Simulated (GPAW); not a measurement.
**Ti2C(OH)2 MXene monolayer: simulated STM images**

What would a tunnelling microscope show on Ti2C(OH)2 MXene monolayer?

Program: GPAW 26.7.0. Level of theory: GPAW, PAW setups; layer in a repeated cell with vacuum, relaxation of atoms and in-plane cell, in the first sound run; inputs show where later runs differ. Results are calculated unless marked as measured.

### 1. Set-up

The cell holds 7 atoms: 2 H, 2 O, 2 Ti and 1 C. Cell: a = 3.100 Å, b = 3.100 Å, c = 24.603 Å, α = 90.0°, β = 90.0°, γ = 120.0°. Vacuum lies along c.

### 2. Relaxing the atoms

The atoms are relaxed first, since the surface dipole, and with it the work function, follows the positions of the outer layers.

The input, run.py:

```python
import json
import numpy as np
from ase import Atoms
from ase.filters import FrechetCellFilter
from ase.optimize import BFGS
from gpaw import GPAW, PW

slab = Atoms(
    ['H', 'O', 'Ti', 'C', 'Ti', 'O', 'H'],
    positions=[
        [-0.00000, 1.78992, 9.00000],
        [-0.00000, 1.78992, 9.98000],
        [1.55012, 0.89496, 11.07826],
        [0.00000, 0.00000, 12.30153],
        [-0.00000, 1.78992, 13.52480],
        [1.55012, 0.89496, 14.62306],
        [1.55012, 0.89496, 15.60306]],
    cell=[[3.10024, 0.0, 0.0], [-1.55012, 2.68489, 0.0], [0.0, 0.0, 24.6031]],
    pbc=[True, True, True])

slab.calc = GPAW(mode=PW(600), xc='PBE', kpts={'size': (12, 12, 1), 'gamma': True},
                 occupations={'name': 'fermi-dirac', 'width': 0.05}, nbands='160%',
                 convergence={'density': 1e-05}, maxiter=200,
                 symmetry={'tolerance': 1e-3}, txt='slab.txt')
result = {}
# The in-plane cell is free; stress needs a cell that repeats along all three vectors
path = []
opt = BFGS(FrechetCellFilter(slab, mask=[1, 1, 0, 0, 0, 1]), maxstep=0.2)
opt.attach(lambda: path.append((slab.get_potential_energy(), slab.positions.tolist(), slab.get_forces().tolist())))
result['relaxed'] = bool(opt.run(fmax=0.02, steps=45))
result['path'] = path
result['cell'] = slab.cell.tolist()
print('in-plane lattice', slab.cell.cellpar().round(4)[[0, 1, 5]])
energy = slab.get_potential_energy()
fermi = slab.calc.get_fermi_level()
v = slab.calc.get_electrostatic_potential().mean((0, 1)) - fermi
n = slab.calc.get_pseudo_density().mean((0, 1))
L = slab.cell[2, 2]
z = np.arange(len(v)) * L / len(v)
low, high = slab.positions[:, 2].min(), slab.positions[:, 2].max()
below, above = np.interp([low - 6.8, high + 6.8], z, v)
slopes = [np.interp(x, z, np.gradient(v, z)) for x in (low - 6.8, high + 6.8)]
eps = np.array([[slab.calc.get_eigenvalues(k, s) for k in range(len(slab.calc.get_ibz_k_points()))]
                for s in range(slab.calc.get_number_of_spins())]) - fermi
top, bottom = eps[eps < 0].max(), eps[eps > 0].min()
dipole = slab.get_dipole_moment()[2]
print(f'energy {energy:.4f} eV, Fermi level {fermi:.4f} eV, dipole {dipole:.5f} e A')
print(f'potential 6.8 A off the faces, from the Fermi level: lower {below:.4f} eV, upper {above:.4f} eV')
print(f'slope of the potential there: lower {slopes[0]:.5f}, upper {slopes[1]:.5f} eV/A')
print(f'nearest levels on the mesh: {top:.4f} and {bottom:.4f} eV')
print('magnetic moment', round(slab.get_magnetic_moment(), 3))
result.update(energy=energy, fermi=fermi, dipole=dipole, below=below, above=above, slopes=slopes, edges=[top, bottom],
              z=z.tolist(), v=v.tolist(), n=n.tolist(), positions=slab.positions.tolist(),
              forces=slab.get_forces(apply_constraint=False).tolist(), moments=slab.get_magnetic_moments().tolist())
json.dump(result, open('result.json', 'w'))
```

Run with:

```
$ OMP_NUM_THREADS=1 OPENBLAS_NUM_THREADS=1 python run.py
```

The program printed:

```text
Step          Energy          fmax
BFGS:    0      -48.895017        3.177809
BFGS:    1      -49.164713        1.713026
BFGS:    2      -49.285742        0.332717
BFGS:    3      -49.289030        0.202332
BFGS:    4      -49.296368        0.518962
BFGS:    5      -49.304214        0.662596
BFGS:    6      -49.304757        0.460623
BFGS:    7      -49.304564        0.224889
BFGS:    8      -49.304719        0.092061
BFGS:    9      -49.304200        0.109757
BFGS:   10      -49.302014        0.152952
BFGS:   11      -49.299424        0.113306
BFGS:   12      -49.297420        0.038441
BFGS:   13      -49.297262        0.004800
in-plane lattice [  3.0368   3.0368 120.    ]
energy -49.2884 eV, Fermi level 1.3186 eV, dipole -0.00060 e A
potential 6.8 A off the faces, from the Fermi level: lower 1.9978 eV, upper 2.0001 eV
slope of the potential there: lower -0.00126, upper 0.00016 eV/A
nearest levels on the mesh: -0.0125 and 0.0539 eV
magnetic moment 0.0
```

Wall time 11 min (1 thread of Intel Xeon 6975P-C (Granite Rapids), shared host); peak memory 0.66 GiB.

This run has no spin polarisation, although Ti can carry a moment.

This step gave:

```yaml
dipole_along_the_normal: -5.98e-4 e·Å
levels_nearest_the_fermi_level_on_the_mesh: -0.01254, 0.05390 eV from the Fermi level
```

The electrostatic potential energy of an electron (without an applied field's), less the Fermi level, planar mean oscillates, so the rows of the table below give means over windows of 1.58 Å about each position, cut where the curve ends. Its maxima inside the range that stand out by 2 % of the span (Å: eV): 9.2: -0.389, 10.3: -5.85, 11.9: -8.02, 12.7: -8.02, 14.3: -5.84, 15.4: -0.379. Its minima: 8.9: -1.50, 9.8: -10.9, 11.2: -19.1, 12.3: -12.7, 13.4: -19.1, 14.8: -10.8, 15.7: -1.49.

Electrostatic potential energy of an electron (without an applied field's), less the Fermi level, planar mean against z; means over each step:

| z (Å) | electrostatic potential energy of an electron (without an applied field's), less the Fermi level, planar mean (eV) |
| --- | --- |
| 0.79 | 2.00 |
| 2.37 | 2.00 |
| 3.95 | 1.99 |
| 5.53 | 1.94 |
| 7.11 | 1.60 |
| 8.69 | -0.334 |
| 10.27 | -9.55 |
| 11.85 | -12.2 |
| 13.43 | -12.8 |
| 15.01 | -4.84 |
| 16.59 | 0.740 |
| 18.17 | 1.82 |
| 19.75 | 1.98 |
| 21.33 | 2.00 |
| 22.91 | 2.00 |
| 24.49 | 2.00 |

The pseudo valence density, planar mean oscillates, so the rows of the table below give means over windows of 1.23 Å about each position, cut where the curve ends. Its maxima inside the range that stand out by 2 % of the span (Å: e/Å³): 9.8: 0.941, 11.1: 1.51, 13.5: 1.51, 14.8: 0.941. Its minima: 10.4: 0.522, 12.5: 0.580, 14.2: 0.522.

Pseudo valence density, planar mean against z; means over each step:

| z (Å) | pseudo valence density, planar mean (e/Å³) |
| --- | --- |
| 4.30 | 1.1e-4 |
| 5.54 | 4.7e-4 |
| 6.77 | 0.00178 |
| 8.00 | 0.0193 |
| 9.22 | 0.385 |
| 10.46 | 0.830 |
| 11.69 | 0.900 |
| 12.92 | 0.898 |
| 14.14 | 0.831 |
| 15.38 | 0.387 |
| 16.61 | 0.0196 |
| 17.83 | 0.00179 |
| 19.06 | 4.7e-4 |
| 20.29 | 1.1e-4 |

The relaxation lowered the energy of the cell by 0.403 eV (energies extrapolated to zero smearing; the optimiser's log prints free energies). The largest force left on a free atom is 0.0048 eV/Å.

### 3. The slab's potential

With the geometry fixed, the planar mean of the potential gives the vacuum level on each side.

This step: GPAW, PAW setups; slab in vacuum (GPAW 26.7.0).

The cell differs from the one that the last finished run ended in (c 24.603 → 24.828 Å).

The input, run.py:

```python
import json
import numpy as np
from ase import Atoms
from ase.dft.stm import STM
from gpaw import GPAW, PW

slab = Atoms(
    ['H', 'O', 'Ti', 'C', 'Ti', 'O', 'H'],
    positions=[
        [0.00000, 1.75328, 9.00000],
        [0.00000, 1.75328, 9.97489],
        [1.51839, 0.87664, 11.25212],
        [-0.00000, -0.00000, 12.41420],
        [0.00000, 1.75328, 13.57628],
        [1.51839, 0.87664, 14.85351],
        [1.51839, 0.87664, 15.82840]],
    cell=[[3.03678, 0.0, 0.0], [-1.51839, 2.62993, 0.0], [0.0, 0.0, 24.8284]],
    pbc=[True, True, False])

slab.calc = GPAW(mode=PW(500), xc='PBE', kpts={'size': (12, 12, 1), 'gamma': True},
                 occupations={'name': 'fermi-dirac', 'width': 0.05}, nbands='160%',
                 convergence={'density': 1e-05}, maxiter=200,
                 poissonsolver={'dipolelayer': 'xy'},
                 symmetry={'tolerance': 1e-3}, txt='slab.txt')
result = {}
energy = slab.get_potential_energy()
fermi = slab.calc.get_fermi_level()
v = slab.calc.get_electrostatic_potential().mean((0, 1)) - fermi
n = slab.calc.get_pseudo_density().mean((0, 1))
L = slab.cell[2, 2]
z = np.arange(len(v)) * L / len(v)
low, high = slab.positions[:, 2].min(), slab.positions[:, 2].max()
below, above = np.interp([low - 6.8, high + 6.8], z, v)
slopes = [np.interp(x, z, np.gradient(v, z)) for x in (low - 6.8, high + 6.8)]
eps = np.array([[slab.calc.get_eigenvalues(k, s) for k in range(len(slab.calc.get_ibz_k_points()))]
                for s in range(slab.calc.get_number_of_spins())]) - fermi
top, bottom = eps[eps < 0].max(), eps[eps > 0].min()
dipole = slab.get_dipole_moment()[2]
print(f'energy {energy:.4f} eV, Fermi level {fermi:.4f} eV, dipole {dipole:.5f} e A')
print(f'potential 6.8 A off the faces, from the Fermi level: lower {below:.4f} eV, upper {above:.4f} eV')
print(f'slope of the potential there: lower {slopes[0]:.5f}, upper {slopes[1]:.5f} eV/A')
print(f'nearest levels on the mesh: {top:.4f} and {bottom:.4f} eV')
print('magnetic moment', round(slab.get_magnetic_moment(), 3))
result.update(energy=energy, fermi=fermi, dipole=dipole, below=below, above=above, slopes=slopes, edges=[top, bottom],
              z=z.tolist(), v=v.tolist(), n=n.tolist(), positions=slab.positions.tolist(),
              forces=slab.get_forces(apply_constraint=False).tolist(), moments=slab.get_magnetic_moments().tolist())

# Images need the states of the whole zone, up to time reversal
slab.calc = slab.calc.fixed_density(symmetry={'point_group': False}, txt='states.txt', nbands='250%',
                                    convergence={'bands': 'CBM+1.3'})
stm = STM(slab)
result['stm'] = []
for bias in [-1.0, 1.0]:
    height = high + 3.5
    current = stm.get_averaged_current(bias, height)
    x, y, h = stm.scan(bias, current)
    i, f = divmod(height / L * stm.ldos.shape[2], 1)
    I = abs((1 - f) * stm.ldos[:, :, int(i)] + f * stm.ldos[:, :, int(i) + 1])
    print(f'bias {bias} V: mean current at 3.5 A {current:.4e}, corrugation {np.ptp(h):.4f} A')
    result['stm'].append(dict(bias=bias, current=current, h=(h - high).tolist(), I=I.tolist()))
json.dump(result, open('result.json', 'w'))
```

The program printed:

```text
energy -48.5523 eV, Fermi level 1.2794 eV, dipole 0.00001 e A
potential 6.8 A off the faces, from the Fermi level: lower 2.0146 eV, upper 2.0146 eV
slope of the potential there: lower -0.00064, upper 0.00064 eV/A
nearest levels on the mesh: -0.0128 and 0.0539 eV
magnetic moment 0.0
bias -1.0 V: mean current at 3.5 A 1.7011e-04, corrugation 0.0342 A
bias 1.0 V: mean current at 3.5 A 1.3956e-03, corrugation 0.0380 A
```

Elapsed: 2.2 min, on 1 thread; peak memory 0.76 GiB.

Numbers from this step:

```
dipole along the normal                    : 7.37e-6 e·Å
levels nearest the Fermi level on the mesh : -0.01275, 0.05386 eV from the Fermi level
upper work function                        : 2.015 eV
lower work function                        : 2.015 eV
corrugation -1                             : 0.03423 Å
corrugation 1                              : 0.03798 Å
```

The electrostatic potential energy of an electron (without an applied field's), less the Fermi level, planar mean oscillates, so the rows of the table below give means over windows of 1.56 Å about each position, cut where the curve ends. Its maxima inside the range that stand out by 2 % of the span (Å: eV): 9.3: -0.385, 10.4: -5.86, 12.0: -8.04, 12.9: -8.04, 14.4: -5.86, 15.5: -0.385. Its minima: 9.0: -1.47, 10.0: -10.9, 11.2: -19.1, 12.4: -12.7, 13.6: -19.1, 14.8: -10.9, 15.8: -1.47.

The electrostatic potential energy of an electron (without an applied field's), less the Fermi level, planar mean by z; means over each step:

```csv
z (Å),"electrostatic potential energy of an electron (without an applied field's), less the Fermi level, planar mean (eV)"
0.78,2.02
2.34,2.01
3.90,2.01
5.46,1.97
7.02,1.70
8.58,0.0411
10.14,-7.17
11.70,-13.3
13.26,-13.3
14.82,-6.18
16.38,0.199
17.94,1.75
19.50,1.97
21.06,2.01
22.62,2.01
24.18,2.02
```

The pseudo valence density, planar mean oscillates, so the rows of the table below give means over windows of 1.29 Å about each position, cut where the curve ends. Its maxima inside the range that stand out by 2 % of the span (Å: e/Å³): 9.9: 0.926, 11.2: 1.54, 13.6: 1.54, 14.9: 0.926. Its minima: 10.5: 0.522, 12.7: 0.578, 14.3: 0.522.

Pseudo valence density, planar mean against z; means over each step:

```
z (Å)  pseudo valence density, planar mean (e/Å³)
 4.52                                      1.2e-4
 5.80                                      5.7e-4
 7.10                                     0.00236
 8.38                                      0.0468
 9.68                                       0.575
10.96                                       1.000
12.25                                       0.636
13.54                                        1.05
14.84                                       0.659
16.12                                       0.102
17.41                                     0.00383
18.71                                      8.1e-4
20.00                                      1.8e-4
21.29                                      3.6e-5
```

Tip height over the top atom over a1 and a2. Sample bias -1 V, constant current at the mean current 3.5 Å over the top atom.

Ten even steps from '0' (3.485 Å) to '9' (3.520 Å):
```
0111223443221110
1111234443211111
2111344443111222
2223455543222222
2234555543223333
3344555443344544
4444554444567765
5444444456788876
4333333468999986
3221223579999975
2211224689999864
2111234789998743
2112235789987532
1112234678764322
0012234566543221
0012223454322210
```
Columns: a1 from 0 to 0.938; rows upwards: a2 from 0 to 0.938.

Local density of states summed over the bias window over a1 and a2. Sample bias -1 V, constant height 3.5 Å over the top atom.

Ten even steps from '_' (1.68 × 1e-4 arbitrary) to '@' (1.74 × 1e-4 arbitrary):
```
____......::--====--::......____
..........--======--............
........::========::............
::....::==++++++==::....::::::::
::::--==++++++++==--::::--------
----====++++++====----====++====
========++++========++********++
++==============++**##%%%%%%##**
==----::::----==**%%@@@@@@@@%%**
--::......::--++##@@@@@@@@@@##++
::........::==**%%@@@@@@@@%%**==
::......::--==**%%@@@@@@%%**==--
........::--++**%%@@@@%%**++--::
..__....::--==**##%%##**==--::..
____....::--==++****++==--::....
____....::::--==++==--::::....__
```
Columns: a1 from 0 to 0.938; rows upwards: a2 from 0 to 0.938.

Tip height over the top atom over a1 and a2. Sample bias 1 V, constant current at the mean current 3.5 Å over the top atom.

Ten even steps from '0' (3.481 Å) to '9' (3.519 Å):
```
0012345555432100
1112345654321111
2222356653222222
3333556553333333
4445555554444444
5556656655555655
5566556655677776
6555555566889886
5543345568999986
5432345689999986
4322345789999875
3212345799999754
2112346789987643
1012345788875432
0012345666654321
0012345565543210
```
Columns: a1 from 0 to 0.938; rows upwards: a2 from 0 to 0.938.

Local density of states summed over the bias window over a1 and a2. Sample bias 1 V, constant height 3.5 Å over the top atom.

Ten even steps from '_' (1.37 × 1e-3 arbitrary) to '@' (1.42 × 1e-3 arbitrary):
```
____..::--====++++====--::..____
__....::--==++++++==--::....____
::::::::--++++++++--::::::::::::
--------==++++++==--------------
======++++++++++++==============
====++++++++++++++====++++++++++
++++++++++++++++++++****####****
++++++++==++++++++**%%%%@@%%%%**
++====----====++**%%@@@@@@@@%%**
====--::--====**%%@@@@@@@@@@%%**
==--::::--==++**%%@@@@@@@@%%**++
--::..::--==++##@@@@@@@@@@##++==
::....::--==++##%%@@@@%%##++==--
______::--==++**%%%%%%**++==--::
______::--==++********++==--::__
______::--====++++++====--::____
```
Columns: a1 from 0 to 0.938; rows upwards: a2 from 0 to 0.938.

Force by atom:

| atom | x (eV/Å) | y (eV/Å) | z (eV/Å) | size |
| --- | --- | --- | --- | --- |
| H1 | 0.0000 | 0.0000 | -0.0998 | 0.0998 |
| O2 | 0.0000 | 0.0000 | 0.0769 | 0.0769 |
| Ti3 | 0.0000 | 0.0000 | -0.0240 | 0.0240 |
| C4 | 0.0000 | 0.0000 | 0.0000 | 0.0000 |
| Ti5 | 0.0000 | 0.0000 | 0.0240 | 0.0240 |
| O6 | 0.0000 | 0.0000 | -0.0769 | 0.0769 |
| H7 | 0.0000 | 0.0000 | 0.0998 | 0.0998 |

The potential is flat to 6.4e-4 eV/Å where it is read, so the vacuum is wide enough.

### 4. A changed run

One more run, with changed settings.

run.py, as its differences from that of step 3:

```diff
@@ -3,4 +3,3 @@
 from ase import Atoms
-from ase.dft.stm import STM
-from gpaw import GPAW, PW
+from gpaw import GPAW
 
@@ -19,5 +18,5 @@
 
-slab.calc = GPAW(mode=PW(500), xc='PBE', kpts={'size': (12, 12, 1), 'gamma': True},
+slab.calc = GPAW(mode='fd', h=0.4, xc='PBE', kpts={'size': (12, 12, 1), 'gamma': True},
                  occupations={'name': 'fermi-dirac', 'width': 0.05}, nbands='160%',
-                 convergence={'density': 1e-05}, maxiter=200,
+                 convergence={'density': 1e-05}, maxiter=50,
                  poissonsolver={'dipolelayer': 'xy'},
@@ -46,16 +45,2 @@
               forces=slab.get_forces(apply_constraint=False).tolist(), moments=slab.get_magnetic_moments().tolist())
-
-# Images need the states of the whole zone, up to time reversal
-slab.calc = slab.calc.fixed_density(symmetry={'point_group': False}, txt='states.txt', nbands='250%',
-                                    convergence={'bands': 'CBM+1.3'})
-stm = STM(slab)
-result['stm'] = []
-for bias in [-1.0, 1.0]:
-    height = high + 3.5
-    current = stm.get_averaged_current(bias, height)
-    x, y, h = stm.scan(bias, current)
-    i, f = divmod(height / L * stm.ldos.shape[2], 1)
-    I = abs((1 - f) * stm.ldos[:, :, int(i)] + f * stm.ldos[:, :, int(i) + 1])
-    print(f'bias {bias} V: mean current at 3.5 A {current:.4e}, corrugation {np.ptp(h):.4f} A')
-    result['stm'].append(dict(bias=bias, current=current, h=(h - high).tolist(), I=I.tolist()))
 json.dump(result, open('result.json', 'w'))
```

The program printed:

```text
energy -326.1993 eV, Fermi level -2.2450 eV, dipole -0.00000 e A
potential 6.8 A off the faces, from the Fermi level: lower 2.2447 eV, upper 2.2447 eV
slope of the potential there: lower -0.00061, upper 0.00061 eV/A
nearest levels on the mesh: -0.0248 and 0.0559 eV
magnetic moment 0.0
```

The job ended after 32 s (1 thread; peak memory 0.19 GiB).

The run finished. A setting was moved off its sound value on purpose, so it serves as a test and not as the result.

The fault put into the input: a grid far too coarse (mode = "fd" and h = 0.4).

Side by side:

| quantity | this run | sound run | difference |
| --- | --- | --- | --- |
| upper work function (eV) | 2.2447 | 2.0146 | 0.230 |
| lower work function (eV) | 2.2447 | 2.0146 | 0.230 |

One result that differs is the upper work function, 2.24 eV against 2.01 eV.

### 5. Summary of results

| Property | Result |
| --- | --- |
| work function, both faces | 2.01 eV |
| dipole along the normal | 7.4e-6 e Å, near the numerical noise |
| corrugation at -1 V | 0.0342 Å |
| corrugation at 1 V | 0.0380 Å |

**Reading.** In GPAW's constant-current maps the tip height varies by under 0.05 Å at every bias shown (0.038 Å at most), which is near the numerical ripple of the maps: an s-wave tip would see an almost flat surface. Negative sample bias images filled states, positive bias empty ones. The images are of Tersoff-Hamann type: an s-wave tip, no tip-sample forces, heights closer than in a microscope. The runs had no spin polarisation, so a magnetic state, which thin layers of d-metal atoms can have, wasn't tested. The layer's cell and atoms come from the relaxation; spin-orbit coupling and temperature are left out.

[Logs are printed without paths, hosts, clocks, repeated set-up lines and the standing remarks that a program may print on its own settings, such as how far it seeks lower states.]

[Hosts, paths, dates, database ids (printed as entryN), source tags and the programs' standing remarks are cut or masked in the printed files.]
